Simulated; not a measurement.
# CaMn5S6 (Ca on 17 % of the Mn sites, one arrangement): unfolded bands, part 2 of 3

Aim: the bands of CaMn5S6 (Ca on 17 % of the Mn sites, one arrangement) unfolded onto the small cell's zone, to see what the second element does to them.

DFT, PBE, plane-wave PAW, default files, scalar-relativistic.

So far: The starting structure; Effective bands.

The structure was built from a prototype and need not be the compound's stable phase.

In doubt: warnings of the run leave room for a lower electronic state, so energies may not be the lowest and differences between runs may mislead.

**2. Effective bands (continued)**

Peaks of A(k,E) at the labelled points: for each region the eleven nearest the zero at most, each over 6 % of that point's highest, and the highest may be left out; weight and spread sum the levels within three half widths or 0.3 eV, so near peaks share levels. Peaks of the spectral function:

```
point  weight on  E (eV)  A (1/eV)  weight near the peak  rms spread of levels (eV)
    Γ      total    -4.5     0.684                 0.378                      0.137
    Γ      total   -4.28     0.844                 0.329                      0.112
    Γ      total    -3.2     7.746                 3.313                      0.101
    Γ      total   -1.78     8.527                 5.548                      0.119
    Γ      total    -1.6     11.19                 5.548                      0.119
    X      total   -3.78     1.886                 0.586                      0.118
    X      total    -3.3      6.89                 3.008                      0.099
    X      total   -3.12     5.823                 4.685                      0.185
    X      total   -2.92     6.857                 3.791                      0.144
    X      total   -1.86     1.359                 0.342                      0.026
    X      total   -1.16     0.789                 0.195                      0.017
    U      total   -3.18     4.107                 1.948                      0.124
    U      total   -2.94     3.746                 3.038                      0.197
    U      total   -2.78     4.075                 2.224                      0.139
    U      total    -1.8     1.545                 0.938                       0.18
    U      total   -1.52     1.761                 0.848                      0.149
    U      total   -0.84     0.874                 0.398                      0.142
    U      total   -0.62     0.581                 0.301                      0.118
    K      total   -2.54     3.565                 2.125                      0.191
    K      total   -2.28     2.466                 1.374                      0.128
    K      total   -1.96     1.266                 0.349                      0.089
    K      total   -1.44     0.827                 0.191                      0.088
    K      total   -1.12     1.349                 0.363                          0
    K      total   -0.78     0.532                 0.252                      0.111
    K      total   -0.54     0.726                 0.252                      0.111
    L      total   -6.72     3.042                 0.927                          0
    L      total   -6.08      3.11                 0.948                      0.021
    L      total   -4.72     4.908                   1.7                      0.063
    L      total   -4.04     0.581                  0.21                      0.208
    L      total   -3.22     5.988                 2.399                       0.12
    L      total   -2.74      3.94                 1.986                      0.131
    W      total   -4.52     6.391                 2.584                      0.129
    W      total   -3.96     2.858                 1.086                      0.108
    W      total   -3.36     0.871                 0.234                      0.159
    W      total   -2.62     5.913                 2.933                      0.131
    W      total   -1.82     1.457                 0.568                      0.127
    W      total   -1.14     0.538                 0.128                      0.031
    W      total   -0.68     0.765                 0.219                      0.031
```

The DOS has structure finer than the step of the table below, so its rows give means over 1 eV, whole bins alone (the curve runs from -23.5 to -0.825 eV). Peaks (eV: height): total -21.7: 30.7, -12.9: 18.5, -4.5: 16.3, -2.9: 26.6; S 3p -5.0: 8.32, -4.5: 8.42, -3.1: 10.7; Mn 3d -4.5: 7.38, -2.8: 19.2; S 3s -12.9: 16.8; Mn 4s -13.4: 0.845, -5.8: 1.10, -5.2: 0.873, -2.6: 0.442.

* holds the states left over by the projection beside any projected weight of its own, shared among the starred shells. DOS against E, zero at the Fermi level; means over each step; 7 of 10 lines; values in states/eV/cell:

```
E (eV)   total    S 3p    Mn 3d     S 3s    Mn 4s   Mn 4p*    Ca 4s
   -23       0       0        0        0        0        0        0
   -22    5.96  0.0563  0.00156   0.0272   0.0103   7.0e-5   1.6e-5
   -21  0.0434  4.1e-4        0   2.0e-4   7.3e-5   5.3e-7        0
   -20       0       0        0        0        0        0        0
   -19       0       0        0        0        0        0        0
   -18       0       0        0        0        0        0        0
   -17       0       0        0        0        0        0        0
   -16       0       0        0        0        0        0        0
   -15  5.8e-4       0        0   3.3e-4   1.9e-4        0   5.7e-5
   -14    1.68  0.0157  0.00704     1.16    0.407  0.00161   0.0815
   -13    10.2  0.0684    0.316     9.07    0.525   0.0115    0.141
   -12   0.125  3.5e-4  0.00573    0.116  0.00102   9.3e-5   4.6e-4
   -11       0       0        0        0        0        0        0
   -10       0       0        0        0        0        0        0
    -9       0       0        0        0        0        0        0
    -8       0       0        0        0        0        0        0
    -7   0.220   0.142   0.0280  0.00133   0.0455   7.0e-4  0.00223
    -6    4.85    3.33    0.673   0.0802    0.674   0.0366   0.0418
    -5    10.8    7.08     2.86    0.136    0.489    0.134   0.0936
    -4    10.7    6.31     3.91   0.0793    0.146    0.180   0.0278
    -3    20.2    7.39     12.2   0.0806    0.190    0.206   0.0135
    -2    7.69    2.97     4.27    0.141    0.156    0.111   0.0180
```

Sums over each group's atoms; a table of it gives point samples, which can step over narrow peaks. The DOS of the group by E, zero at the Fermi level; 7 of 13 lines; values in states/eV:

```
E (eV)  S7: S 3p  Mn2: Mn 3d  Mn1: Mn 3d  S8: S 3p  Mn5: Mn 3d  S7: S 3s  S8: S 3s
   -22    0.0172      3.4e-4      2.6e-4   0.00868      1.2e-4   0.00836   0.00417
   -20         0           0           0         0           0         0         0
   -18         0           0           0         0           0         0         0
   -16         0           0           0         0           0         0         0
   -14   0.00739     0.00119      9.9e-4   0.00328      8.6e-4     0.620     0.333
   -12         0           0           0         0           0         0         0
   -10         0           0           0         0           0         0         0
    -8         0           0           0         0           0         0         0
    -6      2.02       0.273       0.267      1.09       0.134    0.0474    0.0278
    -4      3.85        1.29        1.24      1.91       0.547    0.0468    0.0297
    -2      1.91        1.28        1.08     0.957       0.679    0.0884    0.0315
```

Simulated valence spectra by photon energy, shown to 13 eV, since a deeper line would dwarf them at some energies; the 100 % can be that line's tail at the edge; this run's widths, added to any smearing of the DOS itself: Gaussian 0.1 eV, Lorentzian 0.05 eV. Table of intensity by binding energy, zero at the Fermi level; values in % of the maximum within 13 eV:

```
binding energy (eV)  21.2 eV  40.8 eV  900 eV  1486.7 eV  8047.8 eV
                 -1    0.165    0.130   0.167      0.101     0.0228
                  0     10.1     8.17    9.70       5.62      0.957
                  1     13.9     10.3    13.9       8.47       1.99
                  2     23.4     18.5    23.5       14.0       3.05
                  3     93.3     85.6    92.4       51.7       7.45
                  4     32.9     20.1    32.0       19.9       4.49
                  5     33.8     14.8    33.5       22.4       7.03
                  6     12.9     5.34    13.7       9.66       4.37
                  7    0.326    0.171   0.355      0.244      0.103
                  8    0.111   0.0712   0.137     0.0963     0.0447
                  9   0.0657   0.0467   0.104     0.0795     0.0481
                 10   0.0444   0.0368   0.111     0.0945     0.0726
                 11   0.0323   0.0382   0.182      0.171      0.155
                 12        -   0.0954   0.730      0.730      0.719
```

Maxima picked by a test of local sharpness, so broad peaks and shoulders can be missing; peaks within 0.45 eV of a curve's cut are left out. Valence peaks, by row:

```
photon energy (eV)  binding energy (eV)  height (% of the maximum within 13 eV)  main shell  its share (%)
              21.2                 5.55                                   23.07        S 3p          77.79
              21.2                  4.5                                   55.29       Mn 3d          54.11
              21.2                  2.9                                     100       Mn 3d           78.3
              21.2                  1.2                                   16.74       Mn 3d          57.48
              21.2                 0.55                                   15.68       Mn 3d          51.87
              21.2                 0.15                                   18.11       Mn 3d           59.6
              40.8                 21.7                                   18.62       Ca 3p             99
              40.8                 12.9                                   11.22        S 3s          69.49
              40.8                  5.6                                   8.842       Mn 3d          67.44
              40.8                  4.5                                   40.32       Mn 3d          90.35
              40.8                 2.85                                     100       Mn 3d          96.98
              40.8                  1.2                                   12.91       Mn 3d          90.77
              40.8                 0.55                                   11.15       Mn 3d          88.81
              40.8                 0.15                                    14.4       Mn 3d          91.27
               900                 21.7                                   237.3       Ca 3p          99.44
               900                 12.9                                   98.53        S 3s          95.88
               900                  5.6                                    23.6        S 3p          68.69
               900                  4.5                                   54.27       Mn 3d           56.1
               900                  2.9                                     100       Mn 3d          79.67
               900                  1.2                                   16.92       Mn 3d          57.87
               900                 0.55                                   15.37       Mn 3d          53.88
               900                 0.15                                   17.45       Mn 3d          62.95
              1487                 21.7                                   186.1       Ca 3p          99.38
              1487                 12.9                                     100        S 3s          97.26
              1487                  5.6                                   16.45        S 3p          68.82
              1487                  4.5                                   32.45        S 3p          48.78
              1487                  2.9                                   54.89       Mn 3d          73.48
              1487                  1.2                                   10.26       Mn 3d          48.33
              1487                 0.55                                   9.328        S 3p          48.43
              1487                 0.15                                   10.19       Mn 3d          54.59
              8048                 21.7                                   62.22       Ca 3p          98.57
              8048                 12.9                                     100        S 3s          98.13
              8048                 5.85                                   6.414       Mn 4s          49.42
              8048                 5.65                                   6.446        S 3p          40.77
              8048                  5.2                                   7.338        S 3p          46.42
              8048                 4.45                                   6.392        S 3p           59.5
              8048                 2.95                                    7.52        S 3p          47.96
```

The intensity has structure finer than the step of the table below, so its rows give means over 1 eV, whole bins alone (the curve runs from -23.5 to 1.38 eV). Peaks (eV: height): Mn L-alpha -2.8: 99.8; S K-beta -3.3: 99.9; S K-beta, E along x -3.3: 99.8; S K-beta, E along y -3.3: 99.8; S K-beta, E along z -3.3: 100.

Shapes are the site's partial DOS without matrix elements, which overweights lines from ligand s bands. Intensity against emission energy less the core level's binding energy, zero at the Fermi level; means over each step; values in % of the unpolarised maximum:

```
emission energy less the core level's binding energy (eV)  Mn L-alpha  S K-beta  S K-beta, E along x  S K-beta, E along y  S K-beta, E along z  S L2,3
                                                      -23      0.0354     0.203                0.204                0.204                0.202  0.0181
                                                      -22      0.0471     0.584                0.589                0.589                0.573   0.235
                                                      -21      0.0473     0.404                0.408                0.408                0.397   0.102
                                                      -20      0.0493     0.212                0.212                0.212                0.211  0.0233
                                                      -19      0.0562     0.214                0.214                0.214                0.214  0.0306
                                                      -18      0.0654     0.240                0.239                0.239                0.239  0.0443
                                                      -17      0.0780     0.278                0.277                0.277                0.277  0.0710
                                                      -16      0.0973     0.332                0.332                0.332                0.332   0.136
                                                      -15       0.140     0.431                0.431                0.431                0.431   0.851
                                                      -14       0.479     0.781                0.780                0.780                0.781    19.9
                                                      -13        2.03      1.20                 1.19                 1.19                 1.20    82.2
                                                      -12       0.798     0.910                0.908                0.908                0.912    16.2
                                                      -11       0.280      1.00                 1.00                 1.00                 1.00   0.355
                                                      -10       0.319      1.39                 1.39                 1.39                 1.39   0.127
                                                       -9       0.440      2.14                 2.14                 2.14                 2.14  0.0704
                                                       -8       0.709      4.03                 4.03                 4.03                 4.03  0.0481
                                                       -7        1.97      13.4                 13.4                 13.4                 13.4   0.120
                                                       -6        8.08      51.3                 51.3                 51.3                 51.3   0.922
                                                       -5        26.6      92.2                 92.1                 92.1                 92.4    1.52
                                                       -4        43.1      97.2                 97.1                 97.1                 97.4   0.934
                                                       -3        86.0      91.1                 91.0                 91.0                 91.2    1.03
                                                       -2        50.7      52.9                 53.0                 53.0                 52.8    1.51
                                                       -1        20.0      33.7                 33.9                 33.9                 32.9   0.958
                                                        0        10.6      18.4                 17.8                 17.8                 18.2   0.275
```

Sums over each group's atoms; left-over states aren't shared out by site. Site centres, by row:

```
group  element  shell  occupied states  centre of occupied part (eV)  centre up to the window's top (eV)
  Mn1       Mn     4s            1.083                        -7.823                              -7.906
  Mn1       Mn     3d            10.89                        -3.076                              -3.233
  Mn2       Mn     4s            1.099                        -7.598                              -7.664
  Mn2       Mn     3d            10.88                        -3.163                              -3.323
  Ca3       Ca     4s           0.4439                         -8.82                              -8.941
  Ca3       Ca     3p            5.902                        -21.72                              -21.72
  Ca3       Ca     4p          0.09159                        -7.548                              -7.696
  Mn5       Mn     4s           0.5418                         -7.88                              -7.939
  Mn5       Mn     3d             5.45                        -3.091                              -3.273
   S7        S     3s             7.33                        -12.49                              -12.52
   S7        S     3p            20.35                        -3.725                              -3.904
   S8        S     3s            3.657                        -12.56                              -12.61
   S8        S     3p            10.17                        -3.803                              -4.011
```

Window up to -0.8 eV. Shell moments, by row:

```
element  shell  occupied states an atom  centre of occupied part (eV)  rms width of occupied part (eV)  centre up to the window's top (eV)  rms width up to the window's top (eV)
     Mn     4s                   0.5448                        -7.743                            4.426                              -7.815                                  4.388
     Mn    4p*                   0.1845                        -3.002                            2.066                              -3.528                                  1.843
     Mn     3d                    5.444                        -3.114                            1.635                              -3.277                                  1.531
     Ca     4s                   0.4439                         -8.82                            4.683                              -8.941                                  4.607
     Ca     3p                    5.902                        -21.72                          0.07352                              -21.72                                0.07352
     Ca     4p                  0.09159                        -7.548                             4.59                              -7.696                                   4.52
      S     3s                    1.831                        -12.51                            2.333                              -12.55                                  2.238
      S     3p                    5.086                        -3.751                            1.777                              -3.939                                   1.63
     Ca    3d*                   0.1704                        -2.772                            1.666                              -3.298                                  1.334
```

Shapes are the site's partial DOS without matrix elements, which overweights lines from ligand s bands. Emission peaks, by row:

```
               line  energy (eV)  height (%)
         Mn L-alpha         -4.3       40.77
         Mn L-alpha         -2.8         100
           S K-beta         -4.6       98.45
           S K-beta        -3.35         100
S K-beta, E along x         -4.6       98.31
S K-beta, E along x        -3.35       99.85
S K-beta, E along y         -4.6       98.31
S K-beta, E along y        -3.35       99.85
S K-beta, E along z         -4.6        98.7
S K-beta, E along z        -3.35       100.3
             S L2,3       -12.95         100
```

Cost of the run (SCF, states at listed k-points, fields at the nuclei and DOS, PBE, spin-polarised, CaMn5S6, 12 atoms, k-mesh 4×4×4, cutoff 420 eV): 20 s of wall time on 4 threads of Intel Xeon 6975P-C (Granite Rapids), shared host.

(Part 2 of 3 ends here.)

[Logs are printed without paths, hosts, clocks, repeated set-up lines and the standing remarks that a program may print on its own settings, such as how far it seeks lower states.]

[Hosts, paths, dates, database ids (printed as entryN), source tags and the programs' standing remarks are cut or masked in the printed files.]

[Maps of the electrostatic potential energy from the program leave out the sawtooth potential of an applied field or a dipole correction, so their vacuum need not be flat; work functions include it.]
